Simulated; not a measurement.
# Ni(111) / 4 layers hBN / Cu(111): current against voltage, part 2 of 2

How much leaks through the barrier in Ni(111) / 4 layers hBN / Cu(111)?

unnamed code; plane-wave DFT, PBE+D3(BJ), PAW files, collinear spin; relaxation of a short slab with its lowest layers held; PAW set soft_1 (the session's first sound run).

So far. Step 2 (Relaxing the junction's middle): The largest force component on a free atom ends at 0.015 eV/Å, under the tolerance of 0.03, after 9 steps.

### 3. Under bias

Bulk layers are now laid under and over the relaxed middle, so that the leads repeat exactly. The density is solved on a 9×9 mesh with one point along the slab's normal, since vacuum closes the cell; the transmission takes a finer 26×26 mesh, because tunnelling weighs small parts of the zone. The current is taken at 300 K, and the energy step of 0.036 eV resolves that Fermi function; the density is filled with the wider smearing of 0.1 eV, which the coarser mesh needs. The outer part of each lead acts as a reservoir. Both signs of the bias are run because the two electrodes differ.

This step: plane-wave DFT, PBE, PAW files, collinear spin; density and current solved under bias between two reservoirs (Landauer), middle relaxed in a short slab, bulk layers laid on; PAW set soft_1.

System of this step: Ni(111) / 4 layers hBN / Cu(111). The cell holds 35 atoms: 14 Ni, 4 N, 4 B and 13 Cu. Its edges and angles: a = 2.492 Å, b = 2.492 Å, c = 81.488 Å, α = 90.0°, β = 90.0°, γ = 120.0°. It derives from BN and Cu and Ni. Regions: left lead, 14 atoms (14 Ni); barrier, 8 atoms (4 N and 4 B); right lead, 13 atoms (13 Cu). Vacuum lies along c.

Input file input.yaml:

```yaml
crystal:
  lattice:
    - [2.4918442969, 0.0, 0.0]
    - [-1.2459221485, 2.1580004634, 0.0]
    - [0.0, 0.0, 81.4879791583]
  atoms:
    - { symbol: Ni, position: [0.6666666667, 0.3333333333, 0.0859022407], spin: 1.0 }
    - { symbol: Ni, position: [0.0, 0.0, 0.1108701239], spin: 1.0 }
    - { symbol: Ni, position: [0.3333333333, 0.6666666667, 0.1358380072], spin: 1.0 }
    - { symbol: Ni, position: [0.6666666667, 0.3333333333, 0.1608058904], spin: 1.0 }
    - { symbol: Ni, position: [0.0, 0.0, 0.1857737736], spin: 1.0 }
    - { symbol: Ni, position: [0.3333333333, 0.6666666667, 0.2107416569], spin: 1.0 }
    - { symbol: Ni, position: [0.6666666667, 0.3333333333, 0.2357095401], spin: 1.0 }
    - { symbol: Ni, position: [0.0, 0.0, 0.2606774233], spin: 1.0 }
    - { symbol: Ni, position: [0.3333333333, 0.6666666667, 0.2856453066], spin: 1.0 }
    - { symbol: Ni, position: [0.6666666667, 0.3333333333, 0.3106131898], spin: 1.0 }
    - { symbol: Ni, position: [0.0, 0.0, 0.335581073], spin: 1.0 }
    - { symbol: Ni, position: [0.3333333333, 0.6666666667, 0.3605489563], spin: 1.0 }
    - { symbol: Ni, position: [0.6666666667, 0.3333333333, 0.3849849582], spin: 1.0 }
    - { symbol: Ni, position: [0.0, 0.0, 0.4094133385], spin: 1.0 }
    - { symbol: "N", position: [0.0, 0.0, 0.4353762449] }
    - { symbol: B, position: [0.3333333333, 0.6666666667, 0.4339686937] }
    - { symbol: "N", position: [0.3333333333, 0.6666666667, 0.4742112505] }
    - { symbol: B, position: [0.0, 0.0, 0.4742100692] }
    - { symbol: "N", position: [0.0, 0.0, 0.5146493562] }
    - { symbol: B, position: [0.3333333333, 0.6666666667, 0.5146575571] }
    - { symbol: "N", position: [0.3333333333, 0.6666666667, 0.5549722568] }
    - { symbol: B, position: [0.0, 0.0, 0.5551290026] }
    - { symbol: Cu, position: [0.3333333333, 0.6666666667, 0.5922274927] }
    - { symbol: Cu, position: [0.6666666667, 0.3333333333, 0.6176301857] }
    - { symbol: Cu, position: [0.0, 0.0, 0.6445817833] }
    - { symbol: Cu, position: [0.3333333333, 0.6666666667, 0.6715333809] }
    - { symbol: Cu, position: [0.6666666667, 0.3333333333, 0.6984849785] }
    - { symbol: Cu, position: [0.0, 0.0, 0.7254365761] }
    - { symbol: Cu, position: [0.3333333333, 0.6666666667, 0.7523881737] }
    - { symbol: Cu, position: [0.6666666667, 0.3333333333, 0.7793397713] }
    - { symbol: Cu, position: [0.0, 0.0, 0.8062913689] }
    - { symbol: Cu, position: [0.3333333333, 0.6666666667, 0.8332429665] }
    - { symbol: Cu, position: [0.6666666667, 0.3333333333, 0.8601945641] }
    - { symbol: Cu, position: [0.0, 0.0, 0.8871461617] }
    - { symbol: Cu, position: [0.3333333333, 0.6666666667, 0.9140977593] }
magnetization:
  spin_polarized: true
kpoints:
  mp_grid: { grid: [9, 9, 1] }
hamiltonian:
  xc: pbe
  pseudopotentials: { kind: paw, paw: { folder: soft_1 } }
scf:
  occupations: { method: fermi_dirac, width: 0.1 }
  max_iter: 80
output:
  current_voltage:
    leads: [[4, 5], [29, 30]]
    bias: [0.5, -0.5, 1.0, -1.0]
    kmesh: [26, 26]
    de: 0.036
    electrode_ends: [13, 22]
  write_potential: true
  write_density: true
  volumetric_format: npy
  elf: true
```

Launch:

```
$ dft run input.yaml --threads 4 --pin off --max-ram 15360MiB --backend cpu --events-out ev --progress --plain --runs-dir out
```

Numbers of over 12 decimals in the logs are rounded to 6 here.

The program printed:

```text
[...]
Crystal: 35 atoms, lattice volume = 438.194 Å³
Basis set: ecut = 420 eV, 8271 PW (Γ)
Bands: 327, of which v1, the nominal top of the filled ones, is band 266 counted from 1 (265 counted from 0)
Symmetry: 6 space group operations
[...]
k-points: 12 of 81 (time reversal used)
[...]
Starting moments: Σ|m| = 14 μB on 14 of 35 sites
[...]
SCF iter   1: F=—  HF=-170054.732113 eV  |F-HF|=—  |Δ(HF+E_count)|=         —  Δρ=1.96e-1 (↑1.71e-1 ↓1.96e-1)  dr2=2.85e4  dr2_m=1.94e1  M=2.108 μB ∫|m|=2.526 μB  β_m=0.30  ethr=3.10e-3  ⟨swp⟩=6.4  Hψ=30349  notcnv=0  defer=224
[...]
SCF iter  24: F=-170051.138897 eV  HF=-170051.138897 eV  |F-HF|=7.44e-8  |Δ(HF+E_count)|=   2.53e-9  Δρ=5.06e-7 (↑2.97e-7 ↓5.06e-7)  dr2=7.62e-8  dr2_m=1.30e-10  M=8.181 μB ∫|m|=9.468 μB  ethr=1.88e-11  ⟨swp⟩=11.4  Hψ=31989  notcnv=0
SCF 1 converged in 24 iterations: F = -170051.138897 eV  dr2 = 7.62e-8
[...]
bias +0 V, iteration  1: dr2 1.83e-1 eV, mean Fermi level 12.4452 eV
bias +0 V, iteration  2: dr2 1.15e-1 eV, mean Fermi level 12.4459 eV
bias +0 V, iteration  3: dr2 4.19e-2 eV, mean Fermi level 12.4460 eV
bias +0 V, iteration  4: dr2 4.10e-2 eV, mean Fermi level 12.4477 eV
bias +0 V, iteration  5: dr2 2.50e-2 eV, mean Fermi level 12.4453 eV
bias +0 V, iteration  6: dr2 1.16e-2 eV, mean Fermi level 12.4482 eV
bias +0 V, iteration  7: dr2 7.31e-3 eV, mean Fermi level 12.4475 eV
bias +0 V, iteration  8: dr2 1.75e-3 eV, mean Fermi level 12.4482 eV
bias +0 V, iteration  9: dr2 1.60e-3 eV, mean Fermi level 12.4485 eV
bias +0 V, iteration 10: dr2 3.65e-3 eV, mean Fermi level 12.4487 eV
bias +0 V, iteration 11: dr2 5.94e-4 eV, mean Fermi level 12.4485 eV
bias +0 V, iteration 12: dr2 1.11e-4 eV, mean Fermi level 12.4486 eV
bias +0 V, iteration 13: dr2 2.95e-5 eV, mean Fermi level 12.4485 eV
bias +0 V, iteration 14: dr2 2.59e-5 eV, mean Fermi level 12.4485 eV
bias +0 V, iteration 15: dr2 2.96e-5 eV, mean Fermi level 12.4486 eV
bias +0 V, iteration 16: dr2 2.46e-5 eV, mean Fermi level 12.4485 eV
bias +0 V, iteration 17: dr2 8.39e-6 eV, mean Fermi level 12.4486 eV
bias +0 V, iteration 18: dr2 1.37e-6 eV, mean Fermi level 12.4485 eV
bias +0 V, iteration 19: dr2 1.34e-6 eV, mean Fermi level 12.4485 eV
bias +0 V, iteration 20: dr2 8.11e-7 eV, mean Fermi level 12.4485 eV
bias +0 V, iteration 21: dr2 4.53e-7 eV, mean Fermi level 12.4486 eV
bias +0 V, iteration 22: dr2 1.32e-7 eV, mean Fermi level 12.4485 eV
bias +0 V, iteration 23: dr2 1.54e-7 eV, mean Fermi level 12.4485 eV
bias +0 V, iteration 24: dr2 1.59e-8 eV, mean Fermi level 12.4485 eV
bias +0.5 V, iteration  1: dr2 4.74e2 eV, mean Fermi level 12.2678 eV
bias +0.5 V, iteration  2: dr2 1.24e2 eV, mean Fermi level 12.3183 eV
bias +0.5 V, iteration  3: dr2 8.39e0 eV, mean Fermi level 12.4197 eV
bias +0.5 V, iteration  4: dr2 8.47e-2 eV, mean Fermi level 12.4248 eV
bias +0.5 V, iteration  5: dr2 3.83e-1 eV, mean Fermi level 12.4496 eV
bias +0.5 V, iteration  6: dr2 5.84e-2 eV, mean Fermi level 12.4437 eV
bias +0.5 V, iteration  7: dr2 4.77e-2 eV, mean Fermi level 12.4491 eV
bias +0.5 V, iteration  8: dr2 1.11e-2 eV, mean Fermi level 12.4485 eV
bias +0.5 V, iteration  9: dr2 3.96e-3 eV, mean Fermi level 12.4460 eV
bias +0.5 V, iteration 10: dr2 2.87e-3 eV, mean Fermi level 12.4476 eV
bias +0.5 V, iteration 11: dr2 1.35e-3 eV, mean Fermi level 12.4471 eV
bias +0.5 V, iteration 12: dr2 1.16e-3 eV, mean Fermi level 12.4471 eV
bias +0.5 V, iteration 13: dr2 1.22e-4 eV, mean Fermi level 12.4469 eV
bias +0.5 V, iteration 14: dr2 1.84e-5 eV, mean Fermi level 12.4471 eV
bias +0.5 V, iteration 15: dr2 1.16e-5 eV, mean Fermi level 12.4470 eV
bias +0.5 V, iteration 16: dr2 1.07e-5 eV, mean Fermi level 12.4470 eV
[...]
bias -1 V, iteration  4: dr2 1.10e-3 eV, mean Fermi level 12.4517 eV
bias -1 V, iteration  5: dr2 1.41e-3 eV, mean Fermi level 12.4518 eV
bias -1 V, iteration  6: dr2 3.43e-4 eV, mean Fermi level 12.4529 eV
bias -1 V, iteration  7: dr2 5.28e-5 eV, mean Fermi level 12.4517 eV
bias -1 V, iteration  8: dr2 2.74e-5 eV, mean Fermi level 12.4516 eV
bias -1 V, iteration  9: dr2 1.71e-5 eV, mean Fermi level 12.4515 eV
bias -1 V, iteration 10: dr2 2.04e-5 eV, mean Fermi level 12.4512 eV
bias -1 V, iteration 11: dr2 1.94e-5 eV, mean Fermi level 12.4513 eV
bias -1 V, iteration 12: dr2 3.14e-6 eV, mean Fermi level 12.4513 eV
bias -1 V, iteration 13: dr2 5.12e-7 eV, mean Fermi level 12.4513 eV
bias -1 V, iteration 14: dr2 3.46e-7 eV, mean Fermi level 12.4513 eV
bias -1 V, iteration 15: dr2 8.39e-8 eV, mean Fermi level 12.4513 eV
transmission: 742 of 7420 steps passed
transmission: 1484 of 7420 steps passed
[...]
transmission: 7420 of 7420 steps passed
[...]
SCF converged after 24 iterations
Magnetization: 8.1806 μB (269.5903 up, 261.4097 down)
Absolute magnetization: 9.4833 μB (∫|ρ↑−ρ↓|, with the PAW one-centre terms)
[...]
Per-site moments (μB) at R_I (Å): [(0.676508, 1.027886), (0.670177, 1.027886), (0.627646, 1.027886), (0.615976, 1.027886), (0.616397, 1.027886), (0.620205, 1.027886), (0.620058, 1.027886), (0.623571, 1.027886), (0.622218, 1.027886), (0.619863, 1.027886), (0.616688, 1.027886), (0.608615, 1.013341), (0.581312, 1.013133), (0.587344, 0.872712), (0.012208, 0.595333), (-0.00305273, 0.595333), (0.0004539, 0.593450), (2.6319 [...]
Free energy (F): -170051.138897 eV
[...]
Internal energy: -170050.270678 eV  (E = F + TS)
E sigma→0 (E₀):  -170050.704787 eV
Entropy (-TS):   -0.868219 eV (-24.806 meV/atom)
Fermi energy:    12.442269 eV
[...]
--- Band table (eV; the first three rows and the last of 24) ---
  k-point 0 ↑: bands = [... 262 lower, 11.2070, 11.2070, 11.2151, 11.2151, 11.2381, 11.2703, 11.2703, 11.3632, ... 57 higher]
  k-point 1 ↑: bands = [... 262 lower, 11.1665, 11.2315, 11.2380, 11.2930, 11.3151, 11.3382, 11.4028, 11.4370, ... 57 higher]
  k-point 2 ↑: bands = [... 262 lower, 11.2908, 11.3547, 11.4213, 11.4440, 11.4786, 11.4892, 11.5438, 11.6328, ... 57 higher]
  k-point 11 ↓: bands = [... 262 lower, 14.9941, 16.2287, 16.2476, 16.2525, 16.2786, 16.3060, 16.3128, 16.3554, ... 57 higher]
--- Current–voltage curve ---
  leads      : [4, 5] from 7.00 to 29.38 and [29, 30] from 50.33 to 74.49 Å, reservoirs outside 21.24 and 59.11
  electrodes : end at 33.36 and 48.26 Å
  density    : 355 bands, filled at a thermal energy of 1.000e-1 eV; current at 300 K
  bias (V)   current (A)   every other point   every other energy   edges, levels   drop (V)   electrons moved   misfit (meV)   iterations
        +0      0.0000e0            0.0000e0             0.0000e0        0.0000e0     +0.000            0.00e0           67.3   24
      +0.5    3.0671e-10          3.1538e-10           3.0712e-10      2.3287e-12     +0.498           2.42e-3           65.9   24
      -0.5   -3.7762e-10         -3.7987e-10          -3.7782e-10      1.6919e-11     -0.499          -2.42e-3           67.9   16
        +1    5.6152e-10          5.3906e-10           5.6136e-10      8.9161e-11     +0.997           4.85e-3           65.4   14
        -1   -8.0355e-10         -8.0284e-10          -8.0370e-10      1.4632e-13     -0.998          -4.85e-3           68.5   15
  At 0 V the conductance is 6.8218e-10 S, 1.2686e10 S/m².
```

Wall time 83 min (4 threads of Arm Neoverse V1, shared host); peak memory 6.3 GiB; 5.3 h of CPU time.

Numbers from this step:

```
free energy                 : -170051.1389 eV
energy at zero smearing     : -170050.7048 eV
Fermi energy                : 12.44 eV
magnetization               : 8.181 μB
absolute magnetization      : 9.483 μB
conductance at 0 V          : 1.27e10 S/m²
conductance at 0 V per cell : 8.80e-6 G₀
current at 0.5 V            : 3.07e-10 A
voltage drop at 0.5 V       : 0.4984 V
current at -0.5 V           : -3.78e-10 A
voltage drop at -0.5 V      : -0.4992 V
current at 1 V              : 5.62e-10 A
voltage drop at 1 V         : 0.9973 V
current at -1 V             : -8.04e-10 A
voltage drop at -1 V        : -0.9984 V
cell area                   : 5.377 Å²
```

Cell area 5.377 Å². Current through one cell against bias:

```csv
bias (V),I (nA),current ampere up (nA),current_ampere down (nA)
-1.000,-0.804,-0.385,-0.418
-0.500,-0.378,-0.187,-0.191
0.000,0,0,0
0.500,0.307,0.170,0.136
1.000,0.562,0.338,0.223
```

Curves for up to five of the biases; the window between the two Fermi levels is ±V/2. The transmission per spin, zone mean, spin up by energy, zero at the mean Fermi level; read off at these points:

```csv
energy (eV),0 V,0.5 V,-0.5 V,1 V,-1 V
-0.792,-,-,-,7.1e-6,1.0e-5
-0.720,-,-,-,6.8e-6,9.9e-6
-0.648,-,-,-,6.6e-6,9.7e-6
-0.612,-,-,-,7.3e-6,9.7e-6
-0.540,-,9.8e-6,9.7e-6,9.2e-6,9.7e-6
-0.468,-,1.0e-5,9.7e-6,9.2e-6,9.7e-6
-0.396,-,1.0e-5,9.4e-6,9.2e-6,9.8e-6
-0.360,-,1.0e-5,9.5e-6,9.4e-6,9.8e-6
-0.288,9.4e-6,1.0e-5,9.6e-6,9.5e-6,9.6e-6
-0.216,9.2e-6,9.9e-6,9.9e-6,9.0e-6,9.7e-6
-0.144,9.2e-6,9.1e-6,9.9e-6,9.2e-6,9.6e-6
-0.108,9.2e-6,9.1e-6,9.9e-6,9.7e-6,9.7e-6
-0.036,9.0e-6,9.0e-6,9.5e-6,9.9e-6,9.9e-6
0.000,9.2e-6,8.8e-6,9.3e-6,9.9e-6,1.0e-5
0.036,9.4e-6,8.6e-6,9.4e-6,1.1e-5,1.0e-5
0.108,9.5e-6,8.0e-6,9.6e-6,7.9e-6,1.0e-5
0.144,9.5e-6,8.1e-6,9.7e-6,8.2e-6,1.0e-5
0.216,9.2e-6,8.2e-6,9.6e-6,8.2e-6,1.0e-5
0.288,8.8e-6,8.5e-6,9.8e-6,7.9e-6,1.0e-5
0.360,-,8.3e-6,1.0e-5,7.3e-6,1.0e-5
0.396,-,8.4e-6,1.0e-5,7.2e-6,1.0e-5
0.468,-,8.5e-6,1.0e-5,6.4e-6,1.0e-5
0.540,-,8.1e-6,9.6e-6,7.0e-6,1.1e-5
0.612,-,-,-,7.1e-6,1.1e-5
0.648,-,-,-,7.1e-6,1.1e-5
0.720,-,-,-,7.2e-6,1.1e-5
0.792,-,-,-,6.9e-6,1.1e-5
```

Curves for up to five of the biases; the window between the two Fermi levels is ±V/2. Table of transmission per spin, zone mean, spin down by energy, zero at the mean Fermi level; read off at these points:

```csv
energy (eV),0 V,0.5 V,-0.5 V,1 V,-1 V
-0.792,-,-,-,1.1e-6,7.1e-6
-0.720,-,-,-,1.0e-6,7.9e-6
-0.648,-,-,-,1.8e-6,7.5e-6
-0.540,-,5.8e-6,7.3e-6,3.0e-6,8.6e-6
-0.468,-,4.2e-6,7.7e-6,4.1e-6,9.0e-6
-0.396,-,5.0e-6,7.5e-6,4.7e-6,9.2e-6
-0.324,-,5.7e-6,8.8e-6,5.9e-6,9.9e-6
-0.252,7.5e-6,6.6e-6,8.8e-6,5.1e-6,9.9e-6
-0.144,7.5e-6,7.0e-6,9.4e-6,4.0e-6,1.0e-5
-0.072,8.3e-6,6.5e-6,9.9e-6,5.0e-6,1.1e-5
0.000,8.4e-6,7.5e-6,9.5e-6,6.5e-6,1.1e-5
0.072,8.7e-6,6.6e-6,1.0e-5,6.1e-6,1.1e-5
0.144,9.9e-6,7.0e-6,1.0e-5,6.1e-6,1.2e-5
0.252,9.6e-6,8.0e-6,1.1e-5,7.6e-6,1.1e-5
0.324,-,7.9e-6,1.1e-5,6.4e-6,1.2e-5
0.396,-,9.5e-6,1.1e-5,6.8e-6,1.2e-5
0.468,-,9.7e-6,1.1e-5,6.7e-6,1.2e-5
0.540,-,1.1e-5,1.1e-5,7.4e-6,1.3e-5
0.648,-,-,-,9.5e-6,1.3e-5
0.720,-,-,-,1.1e-5,1.3e-5
0.792,-,-,-,1.6e-5,1.2e-5
```

The open channels of the leads at 0 V, zone mean by energy, zero at the Fermi level:

```csv
energy (eV),channels left up,channels_left down,channels right up,channels_right down
-0.288,0.546,1.50,0.706,0.706
-0.252,0.572,1.52,0.688,0.688
-0.216,0.572,1.58,0.706,0.706
-0.180,0.581,1.59,0.706,0.706
-0.144,0.581,1.58,0.706,0.706
-0.108,0.581,1.59,0.732,0.732
-0.072,0.599,1.66,0.75,0.75
-0.036,0.599,1.72,0.759,0.759
0.000,0.652,1.80,0.759,0.759
0.036,0.670,1.85,0.759,0.759
0.072,0.652,1.76,0.759,0.759
0.108,0.652,1.84,0.759,0.759
0.144,0.643,1.84,0.759,0.759
0.180,0.643,1.50,0.759,0.759
0.216,0.661,1.34,0.759,0.759
0.252,0.661,1.18,0.75,0.75
0.288,0.661,1.11,0.768,0.768
```

Hartree potential energy less that at 0 V, planar mean against z:

```csv
z (Å),0.5 V (eV),-0.5 V (eV),1 V (eV),-1 V (eV)
0,-0.0014,-4.0e-4,0.0019,-8.0e-4
5,0.227,-0.227,0.453,-0.455
10,0.249,-0.247,0.497,-0.496
15,0.248,-0.248,0.496,-0.497
20,0.248,-0.248,0.495,-0.495
25,0.248,-0.249,0.496,-0.497
30,0.248,-0.249,0.496,-0.497
35,0.235,-0.235,0.469,-0.470
40,0.0491,-0.0485,0.0987,-0.0960
45,-0.181,0.181,-0.362,0.362
50,-0.251,0.251,-0.503,0.503
55,-0.251,0.251,-0.503,0.502
60,-0.249,0.251,-0.499,0.501
65,-0.252,0.251,-0.505,0.503
70,-0.251,0.252,-0.502,0.503
75,-0.253,0.253,-0.508,0.506
80,-0.0710,0.0692,-0.136,0.138
```

Spin density in the ca plane at fractional y = 0.667, with atoms of Ni and B and N and Cu within 0.2 Å of it.

Ten even steps from '0' (-0.03 × 1e-4 e/Å³) to '9' (5.96 × 1e-4 e/Å³), each cell a mean:
```
00000000000000000000000000000000000000000000
00000000000000000000000000000000000000000000
00000000000000000000000000000000000000000000
23100000000000000000000000000000000000000000
98200000000000000000000000000000000000000000
99200000000000000000000000000000000000000000
23100000000000000000000000000000000000000000
01000000000000000000000000000000000000000000
```
Columns run along c (16.0 Å, from fractional 0.48 to 0.67 of the cell), rows up along a (2.5 Å). Atoms in or near the plane, at fractional coordinates: B at (0.51, 0.33), N at (0.55, 0.33), Cu at (0.59, 0.33), Cu at (0.67, 0.33).

Electrostatic potential energy in the ca plane at fractional y = 0.667, with atoms of Ni and B and N and Cu within 0.2 Å of it. With pseudopotentials it is smooth inside the atoms' cores, unlike the true potential.

Ten even steps from '0' (-43 eV) to '9' (16 eV), each cell a mean:
```
78999999779999998778999999899985579985479999
78999999779999998778999999899985579985579999
78999998778999999778999987578987689987789986
37999997446999997436999962027998899999899951
05999985224899995104999840005999999999999830
05999985224899995004999840005999999999999830
37999997446999997336999962027999899998899951
78999998778999998778999986568987789987789986
```
Columns run along c (16.0 Å, from fractional 0.48 to 0.67 of the cell; values clipped at the 3rd and 97th percentile), rows up along a (2.5 Å). Atoms in or near the plane, at fractional coordinates: B at (0.51, 0.33), N at (0.55, 0.33), Cu at (0.59, 0.33), Cu at (0.67, 0.33).

ELF in the ca plane at fractional y = 0.667, with atoms of Ni and B and N and Cu within 0.2 Å of it. It is the smooth field of the valence electrons, not physical close to the nuclei.

Values, 5 rows by 16 columns, each cell a mean:
```
0.34 0.05 0.46 0.66 0.22 0.14 0.41 0.20 0.16 0.22 0.22 0.16 0.19 0.16 0.17 0.22
0.61 0.09 0.46 0.70 0.21 0.28 0.70 0.36 0.13 0.17 0.20 0.17 0.20 0.17 0.19 0.18
0.67 0.18 0.29 0.30 0.16 0.47 0.59 0.54 0.11 0.31 0.19 0.24 0.23 0.22 0.24 0.21
0.62 0.19 0.24 0.18 0.15 0.49 0.48 0.55 0.11 0.40 0.19 0.26 0.23 0.24 0.26 0.23
0.71 0.12 0.45 0.67 0.20 0.36 0.78 0.44 0.12 0.17 0.19 0.18 0.20 0.18 0.20 0.17
```
Columns run along c (16.0 Å, from fractional 0.48 to 0.67 of the cell), rows up along a (2.5 Å). Atoms in or near the plane, at fractional coordinates: B at (0.51, 0.33), N at (0.55, 0.33), Cu at (0.59, 0.33), Cu at (0.67, 0.33).

The biased cycles converged, and the potential of a lead differs from one period to the next by at most 69 meV, more than the few hundredths of an eV wanted.

By hand: at 1 V the transmission averages 7.2e-6 per spin between −V/2 and V/2, so I ≈ G0 T V = 7.748×10⁻⁵ S × 7.2e-6 × 1 V = 5.6e-10 A, against 5.6e-10 A from the program's sum.

### 4. Slope of the curve

This step: plane-wave DFT, PBE, PAW files, collinear spin; density and current solved under bias between two reservoirs (Landauer), differences of the sweep; PAW set soft_1.

The dI/dV by differences by bias:

```csv
bias (V),dI/dV by differences (G0 a cell)
-0.750,1.1e-5
-0.250,9.7e-6
0.250,7.9e-6
0.750,6.6e-6
```

Rectification, by row:

```csv
|V| (V),I(+V) / |I(-V)|
0.5,0.8122
1,0.6988
```

### 5. What came out

```json
{
  "conductance at 0 V": "1.3e10 S/m²",
  "current density at -1 V": "-1.49e10 A/m²",
  "current density at -0.5 V": "-7.02e9 A/m²",
  "current density at 0.5 V": "5.70e9 A/m²",
  "current density at 1 V": "1.04e10 A/m²",
  "voltage drop at 1 V": "0.997 V"
}
```

The junction passes 1.0e10 A/m² at 1 V and has a conductance of 1.3e10 S/m² at 0 V. With 8.8e-6 G0 per surface cell the junction is in the tunnelling regime. 99.7 % of the bias falls between the cuts in the two leads at 1 V, the rest at the reservoirs. From 0.5 to 1 V in size, I/V changes by a factor of 0.92 on the positive branch (near linear) and 1.1 on the negative one (near linear). At ±1 V the current is 1.4 times larger when the upper lead has the higher Fermi level, and the half mesh gives the same sense (1.5). The leads' potential fails to repeat by up to 69 meV, more than the few hundredths of an eV wanted. On every other k-point the current differs by up to 4.0 % (at 1 V), a sign, though no proof, that the mesh serves. A semilocal functional makes the barrier's gap too small, which is expected to leave the current too high. One magnetic start was tried, and the two spins conduct in parallel without mixing. The hBN is strained by -0.49 % in plane. Cu(111) is compressed by 2.5 % in plane to fit Ni(111), at its own atomic volume.

[Logs are printed without paths, hosts, clocks, repeated set-up lines and the standing remarks that a program may print on its own settings, such as how far it seeks lower states.]

[Hosts, paths, dates, database ids (printed as entryN), source tags and the programs' standing remarks are cut or masked in the printed files.]
